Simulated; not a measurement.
# Na on Pt(100): change of the work function

How does Na on the hollow site change the work function of Pt(100) as the layer fills?

Calculated with an electronic-structure code; plane-wave DFT, RPBE, built-in PAW, in the first sound run; inputs show where later runs differ.

## (1) Starting point

The cell holds 4 atoms: 4 Pt. Its edges and angles: a = 2.772 Å, b = 2.772 Å, c = 23.880 Å, α = 90.0°, β = 90.0°, γ = 90.0°. Vacuum lies along c.

## (2) The clean slab

The bare slab comes first, as the zero from which every change is counted. The two lowest layers are held at bulk places and the upper ones relax. The dipole correction removes the false field that a one-sided slab makes across the periodic vacuum, so each face gets a flat vacuum level of its own.

input.yaml reads:

```yaml
crystal:
  lattice:
    - [2.7718585823, 0.0, 0.0]
    - [0.0, 2.7718585823, 0.0]
    - [0.0, 0.0, 23.88]
  atoms:
    - { symbol: Pt, position: [0.5, 0.5, 0.3768844221] }
    - { symbol: Pt, position: [0.0, 0.0, 0.458961474] }
    - { symbol: Pt, position: [0.5, 0.5, 0.541038526] }
    - { symbol: Pt, position: [0.0, 0.0, 0.6231155779] }
kpoints:
  mp_grid: { grid: [11, 11, 1] }
hamiltonian:
  xc: rpbe
scf:
  occupations: { method: fermi_dirac, width: 0.1 }
  convergence: { dr2_threshold: 1.0e-08 }
efield:
  axis: 3
  dipole_correction: true
  ramp_position: 0.97
  ramp_width: 0.06
relax:
  f_tol: 0.02
  max_steps: 60
  constraints: [{ sites: [0, 1] }]
output:
  write_potential: true
  write_density: true
  volumetric_format: npy
```

Started as:

```bash
dft run input.yaml --threads 4 --pin off --max-ram 12288MiB --backend cpu --events-out ev --progress --plain --runs-dir out
```

Numbers of over 12 decimals in the logs are rounded to 6 here.

Log:

```text
Engine: dft, x86_64-unknown-linux-gnu
Pseudopotentials: kind: paw
Pseudopotential: Pt, paw, valence charge 18, recommended cutoff 420 eV (normal), Pt.paw
Functional definition: RPBE
  parameter kappa = 0.804
  parameter beta = 0.066725
  exchange = rpbe_x(kappa = kappa, mu = beta*pi^2/3)
  correlation = pbe_c(beta = beta)
Crystal: 4 atoms, lattice volume = 183.475 Å³
Basis set: ecut = 420 eV, 3659 PW (Γ), exchange–correlation on 40×40×320 points (8 copies of the dense FFT grid, shifted against one another)
Bands: 44, of which v1, the nominal top of the filled ones, is band 36 counted from 1 (35 counted from 0)
Symmetry: 8 space group operations
k-points: 21 of 121
Non-local potential: Pt, projectors of the file, l = 0: 3, l = 1: 2, l = 2: 2, l = 3: 1
PAW form: soft (Blöchl's): semilocal exchange-correlation on the pseudo side does not see the compensation charge
PAW frozen core: Pt, regenerated for the run's functional, and the local potential with it (the file was generated under x = pbe(κ = 0.804, μ = 0.219515), c = pbe(β = 0.066725))
PAW one-centre angular grid: Pt, 590 points (default); XC on 64 Gauss nodes
Initial density: superposition of atomic densities (neutral atoms: chi_scale 0, normalization atom), corrected by the library's trained network
Initial wavefunctions: pseudopotential atomic-orbital guess
Functional: x = rpbe, c = pbe(β = 0.066725)
SCF iter   1: F=—  HF=-50145.731538 eV  |F-HF|=—  |Δ(HF+E_count)|=         —  Δρ=7.58e-3  dr2=4.80e-1  ethr=1.77e-3  p=0.000 e·Å  D=1.88e-13 V/Å  ΔV_dip=-0.00 eV  dr2_dipole=1.94e-7  V_vac-E_F(+/−)=5.15/5.15 eV  ⟨swp⟩=8.0  Hψ=4172  notcnv=0  defer=5
efield: sawtooth ramp at fractional position 0.9700 (set: `efield.ramp_position`, or a place that a band, a saddle search or an elastic batch's reference lends), width 0.0600; the density the first Hamiltonian is built on has a dipole p = 0.000 e·Å; the dipole correction subtracts the counter field D = 1.88e-13 V/Å, which shifts the + side's vacuum level by -0.00 eV against the − side's; the planar-averaged density in the ramp window peaks in size at 3.8e-6 e/Å³
preconditioner: auto → LDOS  [metal: Δε(μ)=0.006 eV  Ē_g=7.445 eV  σ=0.100 eV  W_gap=0.01  n_scr=36 (ndim 8)  ℏωp=17.3 eV  f_vac=0.607  D(μ)=6.83/eV (n_scr^D=54)  β→1.0]
SCF iter   2: F=—  HF=-50145.723868 eV  |F-HF|=—  |Δ(HF+E_count)|=   7.67e-3  Δρ=5.09e-3  dr2=8.64e-2  ethr=6.67e-4  p=0.000 e·Å  D=4.80e-6 V/Å  ΔV_dip=-0.00 eV  dr2_dipole=1.61e-7  V_vac-E_F(+/−)=5.50/5.50 eV  ⟨swp⟩=3.0  Hψ=1409  notcnv=0  defer=18
SCF iter   3: F=—  HF=-50145.715199 eV  |F-HF|=—  |Δ(HF+E_count)|=   8.67e-3  Δρ=1.93e-3  dr2=6.16e-2  ethr=1.20e-4  p=-0.000 e·Å  D=-9.04e-7 V/Å  ΔV_dip=0.00 eV  dr2_dipole=2.83e-8  V_vac-E_F(+/−)=5.40/5.40 eV  ⟨swp⟩=2.0  Hψ=1461  notcnv=0  defer=18
SCF iter   4: F=—  HF=-50145.711392 eV  |F-HF|=—  |Δ(HF+E_count)|=   3.81e-3  Δρ=7.77e-4  dr2=1.30e-3  ethr=8.56e-5  p=-0.000 e·Å  D=-1.47e-7 V/Å  ΔV_dip=0.00 eV  dr2_dipole=2.43e-9  V_vac-E_F(+/−)=5.49/5.49 eV  ⟨swp⟩=2.1  Hψ=1213  notcnv=0  defer=18
SCF iter   5: F=—  HF=-50145.711349 eV  |F-HF|=—  |Δ(HF+E_count)|=   4.31e-5  Δρ=2.87e-4  dr2=2.05e-4  ethr=1.81e-6  p=-0.000 e·Å  D=-3.22e-7 V/Å  ΔV_dip=0.00 eV  dr2_dipole=5.97e-10  V_vac-E_F(+/−)=5.47/5.47 eV  ⟨swp⟩=3.1  Hψ=1657  notcnv=0  defer=18
SCF iter   6: F=—  HF=-50145.711363 eV  |F-HF|=—  |Δ(HF+E_count)|=   1.45e-5  Δρ=6.19e-5  dr2=1.75e-5  ethr=2.85e-7  p=-0.000 e·Å  D=-9.62e-8 V/Å  ΔV_dip=0.00 eV  dr2_dipole=1.54e-11  V_vac-E_F(+/−)=5.47/5.47 eV  ⟨swp⟩=2.1  Hψ=1357  notcnv=0  defer=18
SCF iter   7: F=—  HF=-50145.711407 eV  |F-HF|=—  |Δ(HF+E_count)|=   4.42e-5  Δρ=1.97e-5  dr2=4.18e-7  ethr=2.44e-8  p=-0.000 e·Å  D=-1.28e-8 V/Å  ΔV_dip=0.00 eV  dr2_dipole=1.57e-12  V_vac-E_F(+/−)=5.47/5.47 eV  ⟨swp⟩=2.0  Hψ=1324  notcnv=0  defer=18
SCF iter   8: F=—  HF=-50145.711404 eV  |F-HF|=—  |Δ(HF+E_count)|=   3.73e-6  Δρ=5.77e-6  dr2=3.10e-8  ethr=5.81e-10  p=-0.000 e·Å  D=-2.52e-8 V/Å  ΔV_dip=0.00 eV  dr2_dipole=5.26e-13  V_vac-E_F(+/−)=5.47/5.47 eV  ⟨swp⟩=2.7  Hψ=1774  notcnv=0  defer=18
SCF iter   9: F=-50145.711404 eV  HF=-50145.711404 eV  |F-HF|=2.78e-8  |Δ(HF+E_count)|=   1.44e-7  Δρ=1.16e-6  dr2=2.30e-9  ethr=1.39e-11  p=-0.000 e·Å  D=-9.72e-9 V/Å  ΔV_dip=0.00 eV  dr2_dipole=2.52e-13  V_vac-E_F(+/−)=5.47/5.47 eV  ⟨swp⟩=10.8  Hψ=6739  notcnv=0
SCF 1 converged in 9 iterations: F = -50145.711404 eV  dr2 = 2.30e-9
  greatest PAW one-centre occupation: 1.000 electrons in one spin orbital (limit 2), on the Pt atom at site 2 (counted from 0), in its partial waves of l = 0
relax step   1: F+E_penalty+E_count = -50145.71140373 eV  Δ(F+E_penalty+E_count) = +0.000e0 eV  max|allowed force component| = 2.794e-1 eV/Å  Δτ_max = 0.0000 Å  (9 SCF iters, accepted)
Initial density: handed on by an earlier stage of this run
Initial wavefunctions: those handed on with the density
iter 1 solved again at ethr=6.00e-4 eV; its pass at ethr=3.10e-3 eV (dr2=4.32e-1 eV) is discarded
SCF iter   1: F=—  HF=-50145.742472 eV  |F-HF|=—  |Δ(HF+E_count)|=         —  Δρ=1.06e-2  dr2=4.54e-1  ethr=6.00e-4  p=-0.000 e·Å  D=-9.11e-8 V/Å  ΔV_dip=0.00 eV  dr2_dipole=1.11e-1  V_vac-E_F(+/−)=5.53/5.53 eV  ⟨swp⟩=1.5  Hψ=3842  notcnv=0  defer=11
efield: sawtooth ramp at fractional position 0.9700 (set: `efield.ramp_position`, or a place that a band, a saddle search or an elastic batch's reference lends), width 0.0600; the density the first Hamiltonian is built on has a dipole p = -0.000 e·Å; the dipole correction subtracts the counter field D = -9.11e-8 V/Å, which shifts the + side's vacuum level by +0.00 eV against the − side's; the planar-averaged density in the ramp window peaks in size at 1.8e-6 e/Å³
preconditioner: auto → LDOS  [metal: Δε(μ)=0.013 eV  Ē_g=7.333 eV  σ=0.100 eV  W_gap=0.03  n_scr=36 (ndim 8)  ℏωp=17.3 eV  f_vac=0.600  D(μ)=7.33/eV (n_scr^D=64)  β→1.0]
SCF iter   2: F=—  HF=-50145.741281 eV  |F-HF|=—  |Δ(HF+E_count)|=   1.19e-3  Δρ=4.68e-3  dr2=1.11e-1  ethr=6.00e-4  p=0.007 e·Å  D=6.65e-3 V/Å  ΔV_dip=-0.16 eV  dr2_dipole=2.28e-2  V_vac-E_F(+/−)=5.35/5.51 eV  ⟨swp⟩=2.1  Hψ=1531  notcnv=0  defer=11
SCF iter   3: F=—  HF=-50145.724717 eV  |F-HF|=—  |Δ(HF+E_count)|=   1.66e-2  Δρ=2.18e-3  dr2=2.45e-2  ethr=1.54e-4  p=-0.003 e·Å  D=-3.30e-3 V/Å  ΔV_dip=0.08 eV  dr2_dipole=1.28e-4  V_vac-E_F(+/−)=5.59/5.51 eV  ⟨swp⟩=2.3  Hψ=1567  notcnv=0  defer=11
[...]
SCF iter   4: F=—  HF=-50145.733574 eV  |F-HF|=—  |Δ(HF+E_count)|=   2.97e-3  Δρ=1.83e-4  dr2=8.87e-5  ethr=2.25e-5  p=-0.000 e·Å  D=-3.09e-5 V/Å  ΔV_dip=0.00 eV  dr2_dipole=2.14e-7  V_vac-E_F(+/−)=5.49/5.49 eV  ⟨swp⟩=2.0  Hψ=1405  notcnv=0  defer=18
SCF iter   5: F=—  HF=-50145.733600 eV  |F-HF|=—  |Δ(HF+E_count)|=   2.66e-5  Δρ=8.13e-5  dr2=4.90e-5  ethr=1.23e-7  p=-0.000 e·Å  D=-1.42e-4 V/Å  ΔV_dip=0.00 eV  dr2_dipole=3.67e-7  V_vac-E_F(+/−)=5.49/5.49 eV  ⟨swp⟩=3.0  Hψ=1827  notcnv=0  defer=18
SCF iter   6: F=—  HF=-50145.733575 eV  |F-HF|=—  |Δ(HF+E_count)|=   2.49e-5  Δρ=4.17e-5  dr2=2.27e-5  ethr=6.80e-8  p=-0.000 e·Å  D=-2.50e-4 V/Å  ΔV_dip=0.01 eV  dr2_dipole=1.53e-7  V_vac-E_F(+/−)=5.49/5.49 eV  ⟨swp⟩=1.1  Hψ=942  notcnv=0  defer=18
SCF iter   7: F=—  HF=-50145.733579 eV  |F-HF|=—  |Δ(HF+E_count)|=   3.99e-6  Δρ=2.08e-5  dr2=4.61e-6  ethr=3.16e-8  p=-0.000 e·Å  D=-3.18e-4 V/Å  ΔV_dip=0.01 eV  dr2_dipole=4.09e-8  V_vac-E_F(+/−)=5.49/5.49 eV  ⟨swp⟩=1.0  Hψ=908  notcnv=0  defer=18
SCF iter   8: F=—  HF=-50145.733584 eV  |F-HF|=—  |Δ(HF+E_count)|=   4.74e-6  Δρ=7.13e-6  dr2=2.62e-7  ethr=6.41e-9  p=-0.000 e·Å  D=-3.49e-4 V/Å  ΔV_dip=0.01 eV  dr2_dipole=2.60e-11  V_vac-E_F(+/−)=5.50/5.49 eV  ⟨swp⟩=1.2  Hψ=976  notcnv=0  defer=18
SCF iter   9: F=—  HF=-50145.733584 eV  |F-HF|=—  |Δ(HF+E_count)|=   1.82e-7  Δρ=2.60e-6  dr2=3.05e-8  ethr=3.64e-10  p=-0.000 e·Å  D=-3.44e-4 V/Å  ΔV_dip=0.01 eV  dr2_dipole=3.06e-9  V_vac-E_F(+/−)=5.50/5.49 eV  ⟨swp⟩=1.9  Hψ=1151  notcnv=0  defer=18
SCF iter  10: F=-50145.733584 eV  HF=-50145.733584 eV  |F-HF|=1.91e-9  |Δ(HF+E_count)|=   3.38e-8  Δρ=7.24e-7  dr2=4.72e-9  ethr=1.39e-11  p=-0.000 e·Å  D=-3.41e-4 V/Å  ΔV_dip=0.01 eV  dr2_dipole=3.11e-10  V_vac-E_F(+/−)=5.50/5.49 eV  ⟨swp⟩=10.0  Hψ=6498  notcnv=0
SCF 3 converged in 10 iterations: F = -50145.733584 eV  dr2 = 4.72e-9
relax step   3: F+E_penalty+E_count = -50145.73358436 eV  Δ(F+E_penalty+E_count) = -1.249e-2 eV  max|allowed force component| = 3.023e-2 eV/Å  Δτ_max = 0.0954 Å  (10 SCF iters, accepted)
SCF iter   1: F=—  HF=-50145.733800 eV  |F-HF|=—  |Δ(HF+E_count)|=         —  Δρ=5.07e-4  dr2=7.39e-4  ethr=3.05e-5  p=-0.000 e·Å  D=-3.41e-4 V/Å  ΔV_dip=0.01 eV  dr2_dipole=1.46e-4  V_vac-E_F(+/−)=5.50/5.49 eV  ⟨swp⟩=2.1  Hψ=1799  notcnv=0  defer=18
efield: sawtooth ramp at fractional position 0.9700 (set: `efield.ramp_position`, or a place that a band, a saddle search or an elastic batch's reference lends), width 0.0600; the density the first Hamiltonian is built on has a dipole p = -0.000 e·Å; the dipole correction subtracts the counter field D = -3.41e-4 V/Å, which shifts the + side's vacuum level by +0.01 eV against the − side's; the planar-averaged density in the ramp window peaks in size at 5.3e-7 e/Å³
preconditioner: auto → LDOS  [metal: Δε(μ)=0.003 eV  Ē_g=7.385 eV  σ=0.100 eV  W_gap=0.01  n_scr=36 (ndim 8)  ℏωp=17.3 eV  f_vac=0.603  D(μ)=7.17/eV (n_scr^D=64)  β→1.0]
SCF iter   2: F=—  HF=-50145.733756 eV  |F-HF|=—  |Δ(HF+E_count)|=   4.39e-5  Δρ=2.04e-4  dr2=2.11e-4  ethr=1.03e-6  p=-0.000 e·Å  D=-3.01e-5 V/Å  ΔV_dip=0.00 eV  dr2_dipole=5.41e-5  V_vac-E_F(+/−)=5.49/5.49 eV  ⟨swp⟩=2.1  Hψ=1572  notcnv=0  defer=18
SCF iter   3: F=—  HF=-50145.733730 eV  |F-HF|=—  |Δ(HF+E_count)|=   2.61e-5  Δρ=8.00e-5  dr2=3.60e-5  ethr=2.93e-7  p=-0.000 e·Å  D=-4.48e-4 V/Å  ΔV_dip=0.01 eV  dr2_dipole=6.21e-8  V_vac-E_F(+/−)=5.50/5.49 eV  ⟨swp⟩=2.0  Hψ=1412  notcnv=0  defer=18
SCF iter   4: F=—  HF=-50145.733746 eV  |F-HF|=—  |Δ(HF+E_count)|=   1.54e-5  Δρ=2.71e-5  dr2=2.47e-6  ethr=5.01e-8  p=-0.000 e·Å  D=-3.71e-4 V/Å  ΔV_dip=0.01 eV  dr2_dipole=1.54e-8  V_vac-E_F(+/−)=5.50/5.49 eV  ⟨swp⟩=2.0  Hψ=1292  notcnv=0  defer=18
SCF iter   5: F=—  HF=-50145.733740 eV  |F-HF|=—  |Δ(HF+E_count)|=   5.95e-6  Δρ=1.05e-5  dr2=9.52e-7  ethr=3.43e-9  p=-0.000 e·Å  D=-3.54e-4 V/Å  ΔV_dip=0.01 eV  dr2_dipole=1.99e-11  V_vac-E_F(+/−)=5.50/5.49 eV  ⟨swp⟩=2.0  Hψ=1348  notcnv=0  defer=18
SCF iter   6: F=—  HF=-50145.733740 eV  |F-HF|=—  |Δ(HF+E_count)|=   9.63e-8  Δρ=5.51e-6  dr2=2.81e-7  ethr=1.32e-9  p=-0.000 e·Å  D=-3.51e-4 V/Å  ΔV_dip=0.01 eV  dr2_dipole=3.27e-9  V_vac-E_F(+/−)=5.50/5.49 eV  ⟨swp⟩=1.0  Hψ=910  notcnv=0  defer=18
SCF iter   7: F=—  HF=-50145.733740 eV  |F-HF|=—  |Δ(HF+E_count)|=   6.82e-8  Δρ=2.23e-6  dr2=1.56e-8  ethr=3.90e-10  p=-0.000 e·Å  D=-3.51e-4 V/Å  ΔV_dip=0.01 eV  dr2_dipole=7.49e-10  V_vac-E_F(+/−)=5.50/5.49 eV  ⟨swp⟩=1.5  Hψ=1059  notcnv=0  defer=18
SCF iter   8: F=-50145.733740 eV  HF=-50145.733740 eV  |F-HF|=8.40e-9  |Δ(HF+E_count)|=   1.57e-8  Δρ=6.45e-7  dr2=1.61e-9  ethr=1.39e-11  p=-0.000 e·Å  D=-3.50e-4 V/Å  ΔV_dip=0.01 eV  dr2_dipole=1.05e-10  V_vac-E_F(+/−)=5.50/5.49 eV  ⟨swp⟩=10.0  Hψ=6301  notcnv=0
SCF 4 converged in 8 iterations: F = -50145.733740 eV  dr2 = 1.61e-9
relax step   4: F+E_penalty+E_count = -50145.73373998 eV  Δ(F+E_penalty+E_count) = -1.556e-4 eV  max|allowed force component| = 4.095e-3 eV/Å  Δτ_max = 0.0078 Å  (8 SCF iters, accepted)
NSCF: frozen V_eff on 21 k-points
the band table was solved once a step of the walk had ended and its energy, with any forces and stress, was formed, with the checks that follow a solve (4942 applications of the Hamiltonian). They found nothing against the state; the energy, forces and stress were not computed again (output.eigenvalues in the input reference)
SCF converged after 8 iterations
Free energy (F): -50145.733740 eV
Harris-Foulkes:  -50145.733740 eV  (|F-HF|=8.40e-9)
Internal energy: -50145.504153 eV  (E = F + TS)
E sigma→0 (E₀):  -50145.618946 eV
Entropy (-TS):   -0.229587 eV (-57.397 meV/atom)
Fermi energy:    3.983002 eV
Dipole field:    D = -0.000364 V/Å  (p = -0.000369 e·Å, saw-weighted, corrected)
Work function:   Φ+ = 5.4971 eV   Φ− = 5.4884 eV
Levels:          The Fermi level and band energies are counted from a zero that moves with the ramp; work functions are not
--- Per-component energies (eV) ---
  E_band       = -1876.638635
  E_kinetic    = 2546.634861
  E_local      = -115586.523779  (includes V_loc(G=0)·N_el)
  E_nonlocal   = 798.448360
  E_hartree    = 56361.165542
  E_xc         = -1044.883857
  E_vxc        = -1206.233101  (∫ρ·V_xc dr)
  E_paw        = -37870.851873  (= ΣΔE_a)
  E_vpaw       = -1151.299617  (= ΣTr[D̂ρ^β])
  E_aug_tail   = 0.000838  (compensation charges beyond the density's cutoff)
  E_efield     = 0.000000  (sawtooth field / dipole correction)
  E_vefield    = 0.001168  (∫n·V_field dr)
  E_ewald      = 44650.655040
  E_core_change = -0.149285  (= ΣΔE_core)
  E_smearing   = -0.229587  (= −TS)
  E_closure    = 0.000000  (closes the sum)
  Σ components = -50145.733740   (vs F -50145.733740, Δ=0.00e0)
--- Forces (eV/Å), atoms counted from 1 ---
  atom   1  Pt    -0.00000000     0.00000000    -0.24615394
  atom   2  Pt     0.00000000     0.00000000     0.24608652
  atom   3  Pt     0.00000000     0.00000000    -0.00403339
  atom   4  Pt    -0.00000000     0.00000000     0.00409483
  max |Σ_I F_I| component: 5.97e-6 eV/Å
--- Band table (eV; the first three rows and the last of 21) ---
  k-point 0: bands = [... 32 lower, 3.2984, 3.3644, 3.3644, 3.9702, 4.1348, 4.2401, 4.2401, 4.2707, ... 4 higher]
  k-point 1: bands = [... 32 lower, 2.8841, 2.8884, 3.6342, 3.6753, 3.7726, 4.0068, 4.3045, 4.9224, ... 4 higher]
  k-point 2: bands = [... 32 lower, 2.6123, 2.6419, 3.4803, 3.5259, 3.6466, 3.9828, 4.2738, 5.9147, ... 4 higher]
  k-point 20: bands = [... 32 lower, 4.2661, 4.4161, 4.8231, 4.9211, 6.7690, 7.9177, 9.1521, 10.4315, ... 4 higher]
--- Relaxed structure (4 steps of the walk, 4 accepted, 0 SCFs on fresh bases) ---
  F+E_penalty+E_count = -50145.73373998 eV   max|allowed force component| = 4.095e-3 eV/Å
  atoms:
    - { symbol: Pt, position: [0.5, 0.5, 0.3768844221] }
    - { symbol: Pt, position: [0.0, 0.0, 0.458961474] }
    - { symbol: Pt, position: [0.5, 0.5, 0.543997] }
    - { symbol: Pt, position: [0, 0.0, 0.627615] }
```

The job ended after 15 s (4 threads of Intel Xeon Platinum 8559C (Emerald Rapids), shared host; peak memory 0.59 GiB; 55 s of CPU time).

Step by step:

```csv
step,energy less that of the first step (eV),largest force component (eV/Å)
1,0.0000,0.2794
2,-0.0097,0.2053
3,-0.0222,0.0302
4,-0.0223,0.0041
```

The run keeps the 8 symmetry operations that it works with, so distortions that break them were not tested.

The atoms that moved most (Å):

```csv
atom,dx,dy,dz,length
Pt4,0.000,0.000,0.107,0.107
Pt3,0.000,0.000,0.071,0.071
```

Final coordinates:

```xyz
4
Lattice="2.7719 0.0000 0.0000 0.0000 2.7719 0.0000 0.0000 0.0000 23.8800" Properties=species:S:1:pos:R:3
Pt    1.3859    1.3859    9.0000
Pt    0.0000    0.0000   10.9600
Pt    1.3859    1.3859   12.9907
Pt    0.0000    0.0000   14.9874
```

Numbers from this step:

* energy at zero smearing: -50145.6189 eV
* work function, upper face: 5.497 eV
* dipole along the normal: -3.69e-4 e·Å

Running mean over 1.96 Å of the planar mean; the ramp of the sawtooth is left out. Table of electron's electrostatic potential energy less the Fermi level by z:

```csv
z (Å),electron's electrostatic potential energy less the Fermi level (eV)
3.0,5.49
3.5,5.49
4.0,5.49
4.5,5.49
5.0,5.49
5.5,5.48
6.0,5.44
6.5,5.32
7.0,4.79
7.5,2.44
8.0,-3.15
8.5,-8.88
9.0,-11.3
9.5,-11.9
10.0,-12.0
10.5,-12.1
11.0,-12.1
11.5,-11.7
12.0,-11.4
12.5,-11.7
13.0,-12.0
13.5,-11.8
14.0,-11.5
14.5,-11.5
15.0,-11.2
15.5,-8.71
16.0,-2.96
16.5,2.55
17.0,4.83
17.5,5.33
18.0,5.45
18.5,5.49
19.0,5.49
19.5,5.50
20.0,5.50
20.5,5.50
```

The relaxation took 4 steps and lowered the energy by 0.022 eV; the largest force on the free atoms ends at 0.0041 eV/Å.

The work function of the upper face is 5.50 eV.

[end of part 1 of 5]

[Logs are printed without paths, hosts, clocks, repeated set-up lines and the standing remarks that a program may print on its own settings, such as how far it seeks lower states.]

[Hosts, paths, dates, database ids (printed as entryN), source tags and the programs' standing remarks are cut or masked in the printed files.]

[Maps of the electrostatic potential energy from the program leave out the sawtooth potential of an applied field or a dipole correction, so their vacuum need not be flat; planar profiles and work functions include it.]
